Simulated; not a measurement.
# Honeycomb AsSb monolayer in a perpendicular field

Aim: how the honeycomb AsSb monolayer screens a field along its normal, and what the field does to its bands. A positive field points along +c.

Calculated with an electronic-structure code; plane-wave DFT, PBE-D3(BJ), built-in PAW.

Report form: the programs' logs are mostly left out.

## (1) The structure

The cell holds 2 atoms: 1 Sb and 1 As. Its edges and angles: a = 3.860 Å, b = 3.860 Å, c = 34.020 Å, α = 90.0°, β = 90.0°, γ = 120.0°. Vacuum lies along c.

## (2) Relaxation

The starting cell is a guess, so the in-plane lattice and the atoms are relaxed first, with the slab cut off from its images along the normal.

The input, input.yaml:

```yaml
crystal:
  lattice:
    - [3.86, 0.0, 0.0]
    - [-1.93, 3.3428580586, 0.0]
    - [0.0, 0.0, 34.0199999988]
  atoms:
    - { symbol: Sb, position: [0.6666666667, 0.3333333333, 0.4776601999] }
    - { symbol: As, position: [0.3333333333, 0.6666666667, 0.5223398001] }
  periodic: [true, true, false]
kpoints:
  mp_grid: { grid: [12, 12, 1] }
hamiltonian:
  xc: pbe
  dispersion: d3bj
scf:
  occupations: { method: fermi_dirac, width: 0.05 }
  convergence: { dr2_threshold: 1.0e-09 }
relax:
  f_tol: 0.004
  max_steps: 90
  cell: {}
output:
  write_potential: true
  write_density: true
  volumetric_format: npy
```

Command:

```sh
$ dft run input.yaml --threads 2 --pin off --max-ram 3072MiB --backend cpu --events-out ev --progress --plain --runs-dir out
```

The job ended after 39 s (2 threads of Arm Neoverse V2, shared host; peak memory 0.63 GiB).

Relaxation path:

```csv
step,energy less that of the first step (eV),largest force component (eV/Å),volume (Å³)
1,0.0000,0.1264,438.97
2,0.0000,0.2865,434.56
3,-0.0025,0.0135,436.81
4,-0.0047,0.0218,431.22
5,-0.0048,0.0024,430.50
6*,-0.0046,0.0024,430.50
```

Relaxation steps marked * repeat the geometry before them on a plane-wave basis chosen anew for their cell, so energy and pressure can jump there. Relaxation step 2 was tried and not accepted.

Forces are held to the 6 operations that the run works with; a distortion that breaks them can't arise in this run.

```csv
cell as run,before,after,change
a (Å),3.860,3.823,-1.0 %
b (Å),3.860,3.823,-1.0 %
```

The relaxed structure:

```
Sb As
1.0
     3.82255    0.00000    0.00000
    -1.91127    3.31042    0.00000
     0.00000    0.00000   34.02000
Sb As
1 1
Cartesian
  1.9113 1.1035 16.2501
  0.0000 2.2069 17.7699
```

The lattice constant a goes from 3.860 to 3.823 Å.

## (3) Atoms held, field 0

A sawtooth potential applies the field, turning back in the middle of the vacuum. With the dipole correction the typed value is the field outside the slab. The induced dipole is small, so the SCF threshold is tight.

The cell differs from the one that the last finished run ended in (c 34.020 → 19.520 Å).

The input, input.yaml:

```yaml
crystal:
  lattice:
    - [3.8225458148, 0.0, 0.0]
    - [-1.9112729074, 3.3104217828, 0.0]
    - [0.0, 0.0, 19.5198501157]
  atoms:
    - { symbol: Sb, position: [0.6666666667, 0.3333333333, 0.4610691141] }
    - { symbol: As, position: [0.3333333333, 0.6666666667, 0.5389308859] }
kpoints:
  mp_grid: { grid: [12, 12, 1] }
  band_path:
    path: [[0, 0, 0], [0.5, 0, 0], [0.33333333, 0.33333333, 0], [0, 0, 0]]
    npoints: 16
hamiltonian:
  xc: pbe
  dispersion: d3bj
scf:
  occupations: { method: fermi_dirac, width: 0.02585 }
  convergence: { dr2_threshold: 1.0e-10 }
efield:
  axis: 3
  dipole_correction: true
  ramp_position: 0.97
  ramp_width: 0.06
  amplitude: 0
output:
  dos: { projected: true, e_range: [-6, 5] }
  write_potential: true
  write_density: true
  volumetric_format: npy
  elf: true
```

The job ended after 8.3 s (2 threads; peak memory 0.46 GiB).

Numbers from this step:

| Item | Value |
| --- | --- |
| gap on the k-mesh | 1.402 eV |
| dipole along the normal | -0.02432 e·Å |
| gap along the path | 1.397 eV |
| smallest direct gap along the path | 1.823 eV |
| step between the vacuum levels | 0.3477 eV |
| ionisation energy, upper face | 5.212 eV |
| electron affinity, upper face | 3.814 eV |
| ionisation energy, lower face | 4.864 eV |
| gap, the smaller of path and mesh | 1.397 eV |

Running mean over a fixed 2.7 Å (it still follows the layers) of the planar mean; the ramp of the sawtooth is left out. Table of electron's electrostatic potential energy less the Fermi level by z:

```csv
z (Å),electron's electrostatic potential energy less the Fermi level (eV)
2.89,4.18
3.33,4.18
3.61,4.18
4.05,4.18
4.34,4.18
4.77,4.17
5.06,4.17
5.49,4.15
5.93,4.09
6.22,4.00
6.65,3.62
6.94,3.03
7.37,1.57
7.66,0.401
8.10,-1.35
8.53,-2.95
8.82,-3.80
9.25,-4.54
9.54,-4.72
9.98,-4.26
10.27,-3.38
10.70,-1.70
10.99,-0.560
11.42,1.04
11.86,2.21
12.15,2.84
12.58,3.79
12.87,4.20
13.30,4.42
13.59,4.48
14.03,4.51
14.46,4.52
14.75,4.52
15.18,4.52
15.47,4.52
15.91,4.52
16.19,4.52
16.63,4.52
```

The density of states has structure finer than the step of the table below, so its rows give means over 0.25 eV, whole bins alone (the curve runs from -6 to 2.71 eV). Peaks (eV: height): -4.070: 13.6, -3.080: 3.31, -2.220: 4.42, -1.260: 8.15, 1.470: 3.27, 2.380: 3.58.

Density of states against energy, zero at the Fermi level of the run, which the smearing sets inside the gap; means over each step:

```csv
energy (eV),density of states (states/eV a cell)
-5.00,0
-4.75,0.0222
-4.50,0.534
-4.25,0.793
-4.00,4.16
-3.75,1.01
-3.50,0.664
-3.25,1.55
-3.00,1.79
-2.75,1.18
-2.50,1.39
-2.25,2.48
-2.00,1.99
-1.75,1.67
-1.50,1.79
-1.25,3.24
-1.00,0.346
-0.75,0.179
-0.50,0
-0.25,0
0.00,0
0.25,0
0.50,0
0.75,0.302
1.00,1.56
1.25,2.30
1.50,2.82
1.75,0.920
2.00,0.126
2.25,1.09
2.50,3.26
```

Projected DOS per atom over height of the atomic layer and energy from the Fermi level. Layers: Sb As from below.

Ten even steps from '0' (0.00 states/eV) to '9' (1.60 states/eV), each cell a mean:
```
97
11
33
78
33
00
00
00
00
12
78
55
66
34
45
23
44
55
00
00
00
00
```
Columns: height of the atomic layer (Å) from 9 to 10.5; rows upwards: energy from the Fermi level (eV) from -5.96 to 2.68.

Electronic bands along the path, in eV, zero at the Fermi level of the run, which the smearing sets inside the gap:

```csv
point,band 12,band 13,band 14,band 15,band 16,band 17,band 18,band 19
Γ,-7.53,-1.40,-0.69,-0.69,1.14,2.64,2.64,3.74
halfway,-7.62,-3.63,-1.72,-1.26,0.86,3.16,3.36,4.50
M,-8.93,-3.97,-2.39,-2.27,1.05,2.10,3.37,4.90
halfway,-8.99,-4.18,-3.03,-2.25,1.47,2.67,3.02,5.41
K,-9.19,-4.67,-2.83,-2.46,0.92,2.98,3.69,6.61
halfway,-7.74,-3.65,-2.73,-1.24,1.73,2.48,3.52,4.82
Γ,-7.53,-1.40,-0.69,-0.69,1.14,2.64,2.64,3.74
```

Electrostatic potential energy in the ca plane at fractional y = 0.333, with atoms of Sb within 0.2 Å of it. With pseudopotentials it is smooth inside the atoms' cores, unlike the true potential.

Ten even steps from '0' (-27 eV) to '9' (3 eV), each cell a mean:
```
99999999999999999864346889999999999999999999
99999999999999999720002689999999999999999999
99999999999999998500000589999999999999999999
99999999999999998500000589999999999999999999
99999999999999999620002689999999999999999999
99999999999999999863236789999999999999999999
99999999999999999987778888999999999999999999
99999999999999999999888777899999999999999999
99999999999999999999988767899999999999999999
99999999999999999988788878899999999999999999
```
Columns run along c (16.0 Å, from fractional 0.09 to 0.91 of the cell; values clipped at the 3rd and 97th percentile), rows up along a (3.8 Å). Atoms in or near the plane, at fractional coordinates: Sb at (0.46, 0.67).

ELF in the ca plane at fractional y = 0.333, with atoms of Sb within 0.2 Å of it. It is the smooth field of the valence electrons, not physical close to the nuclei.

Ten even steps from '0' (0.00) to '9' (0.86), each cell a mean:
```
00000000000002468865445654321000000000000000
00000000000024799853123442100000000000000000
00000000000136899730002331000000000000000000
00000000000136899730002331000000000000000000
00000000000025799852123442100000000000000000
00000000000002478864445654321000000000000000
00000000000000124555456666653200000000000000
00000000000000000112345667775310000000000000
00000000000000000011245667775310000000000000
00000000000000123454456666654210000000000000
```
Columns run along c (16.0 Å, from fractional 0.09 to 0.91 of the cell), rows up along a (3.8 Å). Atoms in or near the plane, at fractional coordinates: Sb at (0.46, 0.67).

Valence density in the ca plane at fractional y = 0.333, with atoms of Sb within 0.2 Å of it. It is the smooth field of the valence electrons, not physical close to the nuclei.

Values in units of 1e0 e/Å³, 6 rows by 16 columns, each cell a mean:
```
0.0 0.0 0.0 0.0 0.0 0.0 0.3 1.1 0.3 0.1 0.0 0.0 0.0 0.0 0.0 0.0
0.0 0.0 0.0 0.0 0.0 0.0 1.2 9.9 0.7 0.1 0.0 0.0 0.0 0.0 0.0 0.0
0.0 0.0 0.0 0.0 0.0 0.0 0.9 6.4 0.5 0.1 0.0 0.0 0.0 0.0 0.0 0.0
0.0 0.0 0.0 0.0 0.0 0.0 0.2 0.5 0.3 0.1 0.0 0.0 0.0 0.0 0.0 0.0
0.0 0.0 0.0 0.0 0.0 0.0 0.0 0.1 0.3 0.2 0.0 0.0 0.0 0.0 0.0 0.0
0.0 0.0 0.0 0.0 0.0 0.0 0.1 0.2 0.3 0.2 0.0 0.0 0.0 0.0 0.0 0.0
```
Columns run along c (16.0 Å, from fractional 0.09 to 0.91 of the cell), rows up along a (3.8 Å). Atoms in or near the plane, at fractional coordinates: Sb at (0.46, 0.67).

The gap is 1.40 eV, with the valence edge 5.21 eV and the conduction edge 3.81 eV under the upper vacuum level. Spin-orbit coupling, left out in this run, matters for the bands of elements this heavy.

## (4) Atoms held, field 0.1 V/Å

Edit input.yaml of step 3 so:

```diff
@@ -24,5 +24,4 @@
   ramp_width: 0.06
-  amplitude: 0
+  amplitude: 0.1
 output:
-  dos: { projected: true, e_range: [-6, 5] }
   write_potential: true
@@ -30,2 +29 @@
   volumetric_format: npy
-  elf: true
```

Elapsed: 8 s, on 2 threads; peak memory 0.43 GiB; 16 s of CPU time.

The dipole is 0.00562 e·Å, 0.0299 e·Å from its value without field, and the gap 1.397 eV.

## (5) Single point, field -0.1 V/Å

Edit input.yaml of step 4 so:

```diff
@@ -24,3 +24,3 @@
   ramp_width: 0.06
-  amplitude: 0.1
+  amplitude: -0.1
 output:
```

Elapsed: 7.7 s, on 2 threads; peak memory 0.44 GiB; 15 s of CPU time.

The dipole is -0.0542 e·Å, -0.0299 e·Å from its value without field, and the gap 1.397 eV.

## (6) Response, atoms held

This step: plane-wave DFT, PBE-D3(BJ), built-in PAW; response to a field along the normal, atoms held.

The dipoles give the slope, and the difference of two potentials shows where the field is screened.

This step gave:

```yaml
equivalent_conductor_thickness_p_eps_0ae: 4.279 Å
distance_between_the_outer_atoms: 1.520 Å
```

Dipole of the cell against applied field:

```csv
applied field (V/Å),dipole of the cell (e·Å)
-0.1000,-0.0542
0.0000,-0.0243
0.1000,0.00562
```

Local field over the applied field, running mean. From the potentials at -0.1 and 0.1 V/Å; running mean over 2.5 Å. Table of local field over applied field by z:

```csv
z (Å),local field over applied field
4.05,0.998
4.34,0.996
4.63,0.993
4.92,0.988
5.35,0.973
5.64,0.956
5.93,0.928
6.22,0.886
6.51,0.826
6.80,0.748
7.08,0.656
7.37,0.559
7.81,0.408
8.10,0.309
8.39,0.216
8.68,0.136
8.96,0.0761
9.25,0.0385
9.54,0.0226
9.98,0.0301
10.27,0.0595
10.56,0.114
10.84,0.191
11.13,0.284
11.42,0.386
11.71,0.491
12.15,0.644
12.43,0.739
12.72,0.821
13.01,0.883
13.30,0.927
13.59,0.956
13.88,0.974
14.17,0.985
14.60,0.994
14.89,0.996
15.18,0.998
15.47,0.999
```

Electrons, planar mean, per unit field. Induced electron density against z:

z (Å), induced electron density (e/Å³ per V/Å) and a bar from the least value:
```
      4.5    0.00003 ################
      5.0    0.00007 ################
      5.5    0.00017 ################
      6.0    0.00042 ##################
      6.5    0.00095 ####################
      7.0    0.00195 #########################
      7.5    0.00309 ##############################
      8.0    0.00269 ############################
      8.5    0.00085 ###################
      9.0    0.00095 ####################
      9.5    0.00038 #################
     10.0   -0.00046 #############
     10.5   -0.00097 ###########
     11.0   -0.00162 ########
     11.5   -0.00332 
     12.0   -0.00271 ###
     12.5   -0.00142 #########
     13.0   -0.00063 #############
     13.5   -0.00026 ##############
     14.0   -0.00010 ###############
     14.5   -0.00004 ###############
     15.0   -0.00001 ###############
```

The smaller of the gaps on the path and on the k-mesh, counted as 0 under 0.03 eV. The gap stays at 1.40 eV for applied field from -0.1 to 0.1 V/Å.

By hand: between -0.1 and 0.1 V/Å the dipole changes by 0.05985 e·Å, a slope of 0.2992 e·Å²/V. A perfect conductor of thickness t has p = ε₀AEt, so t = 180.95 × 0.2992 / 12.654 = 4.28 Å (e/ε₀ = 180.95 V·Å, A in Å²).

The induced dipole is that of a conductor 4.28 Å thick.

## (7) Outcome

```yaml
gap_without_field: 1.40 eV
ionisation_energy_upper_face: 5.21 eV
electron_affinity_upper_face: 3.81 eV
step_between_the_vacuum_levels: 0.348 eV
equivalent_conductor_thickness_atoms_held: 4.28 Å
```

The induced dipole equals that of a perfect conductor 4.28 Å thick, while the outer atoms lie 1.52 Å apart; an out-of-plane ε follows only once a thickness t is chosen, by 1 − 1/ε = 4.28 Å / t. The two faces differ: the vacuum level above lies 0.35 eV higher than the one below. The gap stays within 0.01 eV of 1.40 eV over the fields run, up to 0.1 V/Å in size. Semilocal functionals give gaps that are too small, and excitons are not included. Spin-orbit coupling is left out, which matters for the bands of elements this heavy.

[Logs are printed without paths, hosts, clocks, repeated set-up lines and the standing remarks that a program may print on its own settings, such as how far it seeks lower states.]

[Hosts, paths, dates, database ids (printed as entryN), source tags and the programs' standing remarks are cut or masked in the printed files.]

[Maps of the electrostatic potential energy from the program leave out the sawtooth potential of an applied field or a dipole correction, so their vacuum need not be flat; planar profiles and work functions include it.]

[The density of states shown here was stored with 400 of the rows of the run's finer table, so its peaks can read low, often by over a quarter, or be missed, and its means over a window can be off by a tenth or more.]
